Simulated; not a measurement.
# Pulling apart: C2, between Ag (111) faces with pyramids, part 2 of 6

Wanted: the geometry, energy and conductance at each step of a pull.

DFT PBE, plane waves, PAW; relaxation of a junction, electrodes held but for their tips (the session's first sound run).

So far. Step 2 (Relaxation of the scattering region, displacement 0 Å): The largest force component on a free atom ends at 0.037 eV/Å, under the limit of 0.05. The apex atoms end 5.36 Å apart, and their nearest bridge atoms lie at 2.05 Å (Ag–C) and 2.05 Å (Ag–C).

## 3. Transmission, displacement 0 Å

This step: DFT PBE, plane waves, PAW; transmission of a junction between electrodes.

The cell is now read as a scatterer between two semi-infinite leads, named by two sites one period apart. The scattering states in its self-consistent potential are matched to the leads' states at each energy. A mesh across the current samples the surface zone of the faces.

File input.yaml:

```yaml
crystal:
  lattice:
    - [8.8034794258, 0.0, 0.0]
    - [4.4017397129, 7.6240368244, 0.0]
    - [0.0, 0.0, 26.6775920478]
  atoms:
    - { symbol: Ag, position: [0.722222222, 0.722222222, 0.0] }
    - { symbol: Ag, position: [0.722222222, 0.055555556, 0.0] }
    - { symbol: Ag, position: [0.722222222, 0.388888889, 0.0] }
    - { symbol: Ag, position: [0.055555556, 0.722222222, 0.0] }
    - { symbol: Ag, position: [0.0555555557, 0.0555555557, 0.0] }
    - { symbol: Ag, position: [0.0555555557, 0.3888888887, 0.0] }
    - { symbol: Ag, position: [0.388888889, 0.722222222, 0.0] }
    - { symbol: Ag, position: [0.3888888887, 0.0555555557, 0.0] }
    - { symbol: Ag, position: [0.388888889, 0.388888889, 0.0] }
    - { symbol: Ag, position: [0.8333333333, 0.8333333333, 0.089813339] }
    - { symbol: Ag, position: [0.833333333, 0.166666667, 0.089813339] }
    - { symbol: Ag, position: [0.833333333, 0.5, 0.089813339] }
    - { symbol: Ag, position: [0.166666667, 0.833333333, 0.089813339] }
    - { symbol: Ag, position: [0.1666666667, 0.1666666667, 0.089813339] }
    - { symbol: Ag, position: [0.166666667, 0.5, 0.089813339] }
    - { symbol: Ag, position: [0.5, 0.833333333, 0.089813339] }
    - { symbol: Ag, position: [0.5, 0.166666667, 0.089813339] }
    - { symbol: Ag, position: [0.5, 0.5, 0.089813339] }
    - { symbol: Ag, position: [0.9444444443, 0.9444444443, 0.179626678] }
    - { symbol: Ag, position: [0.944444444, 0.277777778, 0.179626678] }
    - { symbol: Ag, position: [0.9444444443, 0.6111111113, 0.179626678] }
    - { symbol: Ag, position: [0.277777778, 0.944444444, 0.179626678] }
    - { symbol: Ag, position: [0.277777778, 0.277777778, 0.179626678] }
    - { symbol: Ag, position: [0.277777778, 0.611111111, 0.179626678] }
    - { symbol: Ag, position: [0.6111111113, 0.9444444443, 0.179626678] }
    - { symbol: Ag, position: [0.611111111, 0.277777778, 0.179626678] }
    - { symbol: Ag, position: [0.611111111, 0.611111111, 0.179626678] }
    - { symbol: Ag, position: [0.3922031319, 0.3922031319, 0.2663283522] }
    - { symbol: Ag, position: [0.7155937361, 0.3922031319, 0.2663283522] }
    - { symbol: Ag, position: [0.3922031319, 0.7155937361, 0.2663283522] }
    - { symbol: Ag, position: [0.5, 0.5, 0.3546027823] }
    - { symbol: C, position: [0.5, 0.5, 0.4316098432] }
    - { symbol: C, position: [0.5, 0.5, 0.4785768178] }
    - { symbol: Ag, position: [0.5, 0.5, 0.5555838787] }
    - { symbol: Ag, position: [0.6077968681, 0.6077968681, 0.6438583088] }
    - { symbol: Ag, position: [0.2844062639, 0.6077968681, 0.6438583088] }
    - { symbol: Ag, position: [0.6077968681, 0.2844062639, 0.6438583088] }
    - { symbol: Ag, position: [0.388888889, 0.388888889, 0.730559983] }
    - { symbol: Ag, position: [0.388888889, 0.722222222, 0.730559983] }
    - { symbol: Ag, position: [0.3888888887, 0.0555555557, 0.730559983] }
    - { symbol: Ag, position: [0.722222222, 0.388888889, 0.730559983] }
    - { symbol: Ag, position: [0.722222222, 0.722222222, 0.730559983] }
    - { symbol: Ag, position: [0.722222222, 0.055555556, 0.730559983] }
    - { symbol: Ag, position: [0.0555555557, 0.3888888887, 0.730559983] }
    - { symbol: Ag, position: [0.055555556, 0.722222222, 0.730559983] }
    - { symbol: Ag, position: [0.0555555557, 0.0555555557, 0.730559983] }
    - { symbol: Ag, position: [0.5, 0.5, 0.820373322] }
    - { symbol: Ag, position: [0.5, 0.833333333, 0.820373322] }
    - { symbol: Ag, position: [0.5, 0.166666667, 0.820373322] }
    - { symbol: Ag, position: [0.833333333, 0.5, 0.820373322] }
    - { symbol: Ag, position: [0.8333333333, 0.8333333333, 0.820373322] }
    - { symbol: Ag, position: [0.833333333, 0.166666667, 0.820373322] }
    - { symbol: Ag, position: [0.166666667, 0.5, 0.820373322] }
    - { symbol: Ag, position: [0.166666667, 0.833333333, 0.820373322] }
    - { symbol: Ag, position: [0.1666666667, 0.1666666667, 0.820373322] }
    - { symbol: Ag, position: [0.611111111, 0.611111111, 0.910186661] }
    - { symbol: Ag, position: [0.6111111113, 0.9444444443, 0.910186661] }
    - { symbol: Ag, position: [0.611111111, 0.277777778, 0.910186661] }
    - { symbol: Ag, position: [0.9444444443, 0.6111111113, 0.910186661] }
    - { symbol: Ag, position: [0.9444444443, 0.9444444443, 0.910186661] }
    - { symbol: Ag, position: [0.944444444, 0.277777778, 0.910186661] }
    - { symbol: Ag, position: [0.277777778, 0.611111111, 0.910186661] }
    - { symbol: Ag, position: [0.277777778, 0.944444444, 0.910186661] }
    - { symbol: Ag, position: [0.277777778, 0.277777778, 0.910186661] }
kpoints:
  mp_grid: { grid: [4, 4, 1] }
scf:
  occupations: { method: fermi_dirac, width: 0.1 }
hamiltonian:
  xc: pbe
output:
  transmission:
    leads: [[55, 0]]
    e_range: [-0.42, 0.42]
    de: 0.035
    kmesh: [4, 4]
  write_potential: true
  write_density: true
  volumetric_format: npy
```

Started as:

```bash
$ dft run input.yaml --threads 16 --pin off --max-ram 61440MiB --backend cuda --events-out ev --progress --plain --runs-dir out --max-vram 78GiB
```

Numbers of over 12 decimals in the logs are rounded to 6 here.

The log of the run:

```text
[...]
Crystal: 64 atoms, lattice volume = 1790.548 Å³
Basis set: ecut = 420 eV, 34955 PW (Γ)
Bands: 712, of which v1, the nominal top of the filled ones, is band 593 counted from 1 (592 counted from 0)
Symmetry: 12 space group operations
[...]
k-points: 4 of 16
[...]
SCF iter   1: F=—  HF=-471102.914106 eV  |F-HF|=—  |Δ(HF+E_count)|=         —  Δρ=3.10e-3  dr2=1.45e0  ethr=1.77e-3  ⟨swp⟩=5.0  Hψ=9872  notcnv=0  defer=337
[...]
SCF iter   6: F=—  HF=-471102.781548 eV  |F-HF|=—  |Δ(HF+E_count)|=   1.97e-2  Δρ=1.35e-3  dr2=3.03e-1  ethr=4.80e-5  ⟨swp⟩=2.0  Hψ=2510  notcnv=0  defer=337
[...]
SCF iter  13: F=—  HF=-471102.731357 eV  |F-HF|=—  |Δ(HF+E_count)|=   4.04e-8  Δρ=1.94e-6  dr2=7.21e-7  ethr=8.43e-12  ⟨swp⟩=14.8  Hψ=13092  notcnv=0
[...]
SCF iter  15: F=-471102.731357 eV  HF=-471102.731357 eV  |F-HF|=3.43e-9  |Δ(HF+E_count)|=   2.07e-8  Δρ=1.66e-7  dr2=4.33e-9  ethr=8.43e-12  ⟨swp⟩=1.0  Hψ=6383  notcnv=0
SCF 1 converged in 15 iterations: F = -471102.731357 eV  dr2 = 4.33e-9
[...]
transmission: 19 of 132 steps passed
transmission: 30 of 132 steps passed
[...]
transmission: 132 of 132 steps passed
[...]
SCF converged after 15 iterations
[...]
--- Transmission ---
  basis      : 583 plane waves across, 33 finite elements along
  points     : 4, standing for a mesh of 4 x 4
  on the GPU : 4 of these points
  filling    : by the input's occupations and mesh, since the crystals that have channels conduct as metals do. If one of these is a semiconductor, that mesh has misplaced its level
  energies   : 25 from -0.420000 to 0.420000 eV about the Fermi level, 0.035000 eV apart; the leads are filled to 0.000000 eV, and channels, transmission and decay are at 0.000000 eV
  crystal 0  : Ag9, at the sites [55, 0], period 2.3960 Å, over 14.38 Å; its Hamiltonian steps by up to 33.3 meV: too much for a lead, lay more layers or, if its atoms are ordered, name the step of that order
    offset         : up to 0.0000 Å between an atom of the period and one for which it stands
    filled         : 1.4 meV over the level at which it is neutral
    channels       : 7.687500e0 a spin
    conductance    : 8.8496e14 S/m² at 300 K; may be off by some 0.3 % by where its bands' edges are placed, 11.6 % from the k-mesh, 0.0 % from the distance to neutral
  junction   : crystal 0 to crystal 0, -0.50 to 23.78 Å
    transmission   : 1.244258e-1 a spin
    conductance    : 1.5046e13 S/m² at 300 K (1.5463e13 on every other point, 1.4935e13 on every other energy)
    error estimate : 0.7 % from the energy spacing and 152.7 % from band edges of the leads and from resonances (wavevectors taken as independent; lower de), 12.3 % from the k-mesh, 20.6 % from the steps of its leads' Hamiltonians or their offsets (lay more layers), 0.1 % from the distance to neutral
    resistance     : 6.5334e-2 Ω µm² beyond half of each lead's own
```

The job ended after 53 s (1 × NVIDIA GB200 with 16 threads of Arm Neoverse V2, shared host; peak memory 5.9 GiB).

In the SCF lines HF is the Harris–Foulkes energy and dr2 the Hartree energy of the density residual, in eV; the loop may stop once dr2 is under the threshold and the program's other checks hold. Hψ counts applications of the Hamiltonian.

Numbers from this step:

```yaml
energy_at_zero_smearing: -471102.3778 eV
transmission_at_the_energy_nearest_the_fermi_level_one_spin: 0.1244
step_of_the_lead_s_hamiltonian: 33.3 meV
conductance_of_the_junction: 0.1303 G₀
conductance_of_the_bulk_lead_a_3x3_cell_mean_over_the_mesh: 7.666 G₀
channels_of_the_bulk_lead_one_spin_mean_over_the_mesh: 7.688
```

The transmission, one spin by energy, zero at the Fermi level:

| energy (eV) | transmission, one spin |
| --- | --- |
| -0.420 | 0.639 |
| -0.385 | 0.368 |
| -0.350 | 0.277 |
| -0.315 | 0.229 |
| -0.280 | 0.201 |
| -0.245 | 0.18 |
| -0.210 | 0.166 |
| -0.175 | 0.155 |
| -0.140 | 0.145 |
| -0.105 | 0.138 |
| -0.070 | 0.132 |
| -0.035 | 0.129 |
| 0.000 | 0.124 |
| 0.035 | 0.129 |
| 0.070 | 0.145 |
| 0.105 | 0.162 |
| 0.140 | 0.166 |
| 0.175 | 0.165 |
| 0.210 | 0.159 |
| 0.245 | 0.151 |
| 0.280 | 0.149 |
| 0.315 | 0.200 |
| 0.350 | 0.282 |
| 0.385 | 0.341 |
| 0.420 | 0.350 |

Table of open channels of the lead, one spin by energy, zero at the Fermi level:

energy (eV), open channels of the lead, one spin and a bar from the least value:
```
   -0.420       6.81 
   -0.385       6.81 
   -0.350       7.56 ##########################
   -0.315       7.56 ##########################
   -0.280       7.56 ##########################
   -0.245       7.69 ##############################
   -0.210       7.69 ##############################
   -0.175       7.69 ##############################
   -0.140       7.69 ##############################
   -0.105       7.69 ##############################
   -0.070       7.69 ##############################
   -0.035       7.69 ##############################
    0.000       7.69 ##############################
    0.035       7.69 ##############################
    0.070       7.69 ##############################
    0.105       7.69 ##############################
    0.140       7.69 ##############################
    0.175       7.69 ##############################
    0.210       7.69 ##############################
    0.245       7.69 ##############################
    0.280       7.31 #################
    0.315       7.31 #################
    0.350       7.31 #################
    0.385       7.31 #################
    0.420       7.31 #################
```

The planar mean of the electrostatic potential energy, less the Fermi level oscillates, so the rows of the table below give means over windows of 1 Å about each position, cut where the curve ends. Its maxima inside the range that stand out by 2 % of the span (Å: eV): 1.2: 1.11, 3.6: 1.05, 6.2: 1.99, 8.4: 3.83, 10.7: 5.36, 12.2: 5.54, 13.6: 5.34, 15.9: 3.82, 18.2: 2.08, 20.7: 1.01, 23.0: 0.898, 25.5: 1.11. Its minima: 2.5: -11.8, 4.7: -11.9, 7.0: -0.931, 9.5: 3.20, 11.6: 4.67, 12.7: 4.65, 15.0: 3.16, 17.0: -0.928, 19.6: -11.9, 21.9: -12, 24.3: -12.0.

Planar mean of the electrostatic potential energy, less the Fermi level against z; means over each step:

z (Å), planar mean of the electrostatic potential energy, less the Fermi level (eV) and a bar from the least value:
```
        0      -10.2 
        1       -1.5 #################
        2       -7.9 ####
        3       -5.5 #########
        4       -3.4 #############
        5       -9.4 ##
        6        0.7 #####################
        7       -0.4 ###################
        8        2.4 #########################
        9        3.4 ###########################
       10        4.1 ############################
       11        5.1 ##############################
       12        5.1 ##############################
       13        5.0 ##############################
       14        4.6 #############################
       15        3.4 ##########################
       16        3.2 ##########################
       17       -0.3 ###################
       18        1.1 ######################
       19       -6.7 #######
       20       -6.5 #######
       21       -2.6 ###############
       22       -9.7 #
       23       -1.2 ##################
       24       -8.8 ###
       25       -4.1 ############
       26       -4.6 ###########
```

By hand: the program gives 1.5046 × 10^13 S/m² over the cell's cross-section of 67.12 Å² = 6.712 × 10^-19 m², so one cell conducts 1.010 × 10^-5 S. Divided by G0 = 2e²/h = 7.748 × 10^-5 S this is 0.130 G0, a resistance of 99.0 kΩ.

The conductance is 0.130 G₀. The lead's Hamiltonian steps by 33.3 meV, which the program calls too much for a lead. The largest term of the program's error estimate is 153 %, from band edges of the leads and from resonances.

## 4. Relaxation of the scattering region, displacement 0.3 Å

This step: DFT PBE, plane waves, PAW; relaxation of a junction, electrodes held but for their tips.

The electrodes are moved to a displacement of 0.3 Å, starting from the last relaxed geometry, with the added length put in thirds behind each tip atom and into one gap between the tips; the free atoms then relax.

The cell differs from the one that the last finished run ended in (c 26.678 → 26.978 Å).

File input.yaml:

```yaml
crystal:
  lattice:
    - [8.8034794258, 0.0, 0.0]
    - [4.4017397129, 7.6240368244, 0.0]
    - [0.0, 0.0, 26.9775920478]
  atoms:
    - { symbol: Ag, position: [0.722222222, 0.722222222, 0.0] }
    - { symbol: Ag, position: [0.722222222, 0.055555556, 0.0] }
    - { symbol: Ag, position: [0.722222222, 0.388888889, 0.0] }
    - { symbol: Ag, position: [0.055555556, 0.722222222, 0.0] }
    - { symbol: Ag, position: [0.055555556, 0.055555556, 0.0] }
    - { symbol: Ag, position: [0.055555556, 0.388888889, 0.0] }
    - { symbol: Ag, position: [0.388888889, 0.722222222, 0.0] }
    - { symbol: Ag, position: [0.388888889, 0.055555556, 0.0] }
    - { symbol: Ag, position: [0.388888889, 0.388888889, 0.0] }
    - { symbol: Ag, position: [0.833333333, 0.833333333, 0.088814584] }
    - { symbol: Ag, position: [0.833333333, 0.166666667, 0.088814584] }
    - { symbol: Ag, position: [0.833333333, 0.5, 0.088814584] }
    - { symbol: Ag, position: [0.166666667, 0.833333333, 0.088814584] }
    - { symbol: Ag, position: [0.166666667, 0.166666667, 0.088814584] }
    - { symbol: Ag, position: [0.166666667, 0.5, 0.088814584] }
    - { symbol: Ag, position: [0.5, 0.833333333, 0.088814584] }
    - { symbol: Ag, position: [0.5, 0.166666667, 0.088814584] }
    - { symbol: Ag, position: [0.5, 0.5, 0.088814584] }
    - { symbol: Ag, position: [0.944444444, 0.944444444, 0.177629168] }
    - { symbol: Ag, position: [0.944444444, 0.277777778, 0.177629168] }
    - { symbol: Ag, position: [0.944444444, 0.611111111, 0.177629168] }
    - { symbol: Ag, position: [0.277777778, 0.944444444, 0.177629168] }
    - { symbol: Ag, position: [0.277777778, 0.277777778, 0.177629168] }
    - { symbol: Ag, position: [0.277777778, 0.611111111, 0.177629168] }
    - { symbol: Ag, position: [0.611111111, 0.944444444, 0.177629168] }
    - { symbol: Ag, position: [0.611111111, 0.277777778, 0.177629168] }
    - { symbol: Ag, position: [0.611111111, 0.611111111, 0.177629168] }
    - { symbol: Ag, position: [0.392203132, 0.392203132, 0.26336669] }
    - { symbol: Ag, position: [0.715593736, 0.392203132, 0.26336669] }
    - { symbol: Ag, position: [0.392203132, 0.715593736, 0.26336669] }
    - { symbol: Ag, position: [0.5, 0.5, 0.354366259] }
    - { symbol: C, position: [0.5, 0.5, 0.430516975] }
    - { symbol: C, position: [0.5, 0.5, 0.480668441] }
    - { symbol: Ag, position: [0.5, 0.5, 0.556819157] }
    - { symbol: Ag, position: [0.607796868, 0.607796868, 0.647818726] }
    - { symbol: Ag, position: [0.284406264, 0.607796868, 0.647818726] }
    - { symbol: Ag, position: [0.607796868, 0.284406264, 0.647818726] }
    - { symbol: Ag, position: [0.388888889, 0.388888889, 0.733556248] }
    - { symbol: Ag, position: [0.388888889, 0.722222222, 0.733556248] }
    - { symbol: Ag, position: [0.388888889, 0.055555556, 0.733556248] }
    - { symbol: Ag, position: [0.722222222, 0.388888889, 0.733556248] }
    - { symbol: Ag, position: [0.722222222, 0.722222222, 0.733556248] }
    - { symbol: Ag, position: [0.722222222, 0.055555556, 0.733556248] }
    - { symbol: Ag, position: [0.055555556, 0.388888889, 0.733556248] }
    - { symbol: Ag, position: [0.055555556, 0.722222222, 0.733556248] }
    - { symbol: Ag, position: [0.055555556, 0.055555556, 0.733556248] }
    - { symbol: Ag, position: [0.5, 0.5, 0.822370832] }
    - { symbol: Ag, position: [0.5, 0.833333333, 0.822370832] }
    - { symbol: Ag, position: [0.5, 0.166666667, 0.822370832] }
    - { symbol: Ag, position: [0.833333333, 0.5, 0.822370832] }
    - { symbol: Ag, position: [0.833333333, 0.833333333, 0.822370832] }
    - { symbol: Ag, position: [0.833333333, 0.166666667, 0.822370832] }
    - { symbol: Ag, position: [0.166666667, 0.5, 0.822370832] }
    - { symbol: Ag, position: [0.166666667, 0.833333333, 0.822370832] }
    - { symbol: Ag, position: [0.166666667, 0.166666667, 0.822370832] }
    - { symbol: Ag, position: [0.611111111, 0.611111111, 0.911185416] }
    - { symbol: Ag, position: [0.611111111, 0.944444444, 0.911185416] }
    - { symbol: Ag, position: [0.611111111, 0.277777778, 0.911185416] }
    - { symbol: Ag, position: [0.944444444, 0.611111111, 0.911185416] }
    - { symbol: Ag, position: [0.944444444, 0.944444444, 0.911185416] }
    - { symbol: Ag, position: [0.944444444, 0.277777778, 0.911185416] }
    - { symbol: Ag, position: [0.277777778, 0.611111111, 0.911185416] }
    - { symbol: Ag, position: [0.277777778, 0.944444444, 0.911185416] }
    - { symbol: Ag, position: [0.277777778, 0.277777778, 0.911185416] }
kpoints:
  mp_grid: { grid: [2, 2, 1] }
scf:
  occupations: { method: fermi_dirac, width: 0.1 }
hamiltonian:
  xc: pbe
relax:
  constraints:
    - { sites: [0, 1, 2, 3, 4, 5, 6, 7, 8, 9, 10, 11, 12, 13, 14, 15, 16, 17, 18, 19, 20, 21, 22, 23, 24, 25, 26, 37, 38, 39, 40, 41, 42, 43, 44, 45, 46, 47, 48, 49, 50, 51, 52, 53, 54, 55, 56, 57, 58, 59, 60, 61, 62, 63] }
  f_tol: 0.05
  max_steps: 45
```

The log of the run:

```text
[...]
Crystal: 64 atoms, lattice volume = 1810.683 Å³
Basis set: ecut = 420 eV, 35437 PW (Γ), exchange–correlation on 120×120×384 points (8 copies of the dense FFT grid, shifted against one another)
Bands: 712, of which v1, the nominal top of the filled ones, is band 593 counted from 1 (592 counted from 0)
Symmetry: 12 space group operations
[...]
k-points: 2 of 4
[...]
- { symbol: Ag, position: [0.055556, 0.388889, 0.0] }
    - { symbol: Ag, position: [0.388888889, 0.722222222, 0.0] }
    - { symbol: Ag, position: [0.388889, 0.055556, 0.0] }
[...]
- { symbol: C, position: [0.5, 0.500000, 0.432308] }
    - { symbol: C, position: [0.5, 0.500000, 0.478877] }
[...]
- { symbol: Ag, position: [0.944444, 0.277777778, 0.911185] }
    - { symbol: Ag, position: [0.277778, 0.611111111, 0.911185] }
    - { symbol: Ag, position: [0.277777778, 0.944444444, 0.911185] }
    - { symbol: Ag, position: [0.277778, 0.277777778, 0.911185] }
[key lines of the parts left out:]
SCF converged after 3 iterations
```

Wall time 5.3 s (1 × NVIDIA GB200 with 16 threads); peak memory 1.5 GiB.

Step by step:

| step | energy less that of the first step (eV) | largest force component (eV/Å) |
| --- | --- | --- |
| 1 | 0.0000 | 5.4668 |
| 2 | -0.2765 | 1.5601 |
| 3 | -0.2926 | 0.3461 |
| 4 | -0.2936 | 0.0071 |
| 5 | -0.2936 | 0.0071 |

Forces are held to the 12 operations that the run works with; a distortion that breaks them can't arise in this run.

The atoms that moved most (Å):

| atom | dx | dy | dz | length |
| --- | --- | --- | --- | --- |
| C32 | 0.000 | 0.000 | 0.048 | 0.048 |
| C33 | 0.000 | 0.000 | -0.048 | 0.048 |
| Ag34 | 0.000 | 0.000 | -0.029 | 0.029 |
| Ag31 | 0.000 | 0.000 | 0.029 | 0.029 |
| Ag28 | 0.012 | 0.007 | 0.026 | 0.029 |
| Ag30 | 0.000 | -0.014 | 0.026 | 0.029 |
| Ag29 | -0.012 | 0.007 | 0.026 | 0.029 |
| Ag36 | 0.012 | -0.007 | -0.026 | 0.029 |

By hand: the energy changes by +0.2014 eV over 0.30 Å, a mean force of 0.671 eV/Å × 1.602 = 1.08 nN, on the relaxations' thin mesh.

The largest force component on a free atom ends at 0.007 eV/Å, under the limit of 0.05. The apex atoms end 5.40 Å apart, and their nearest bridge atoms lie at 2.07 Å (Ag–C) and 2.07 Å (Ag–C).

[end of part 2 of 6]

[Logs are printed without paths, hosts, clocks, repeated set-up lines and the standing remarks that a program may print on its own settings, such as how far it seeks lower states.]

[Hosts, paths, dates, database ids (printed as entryN), source tags and the programs' standing remarks are cut or masked in the printed files.]
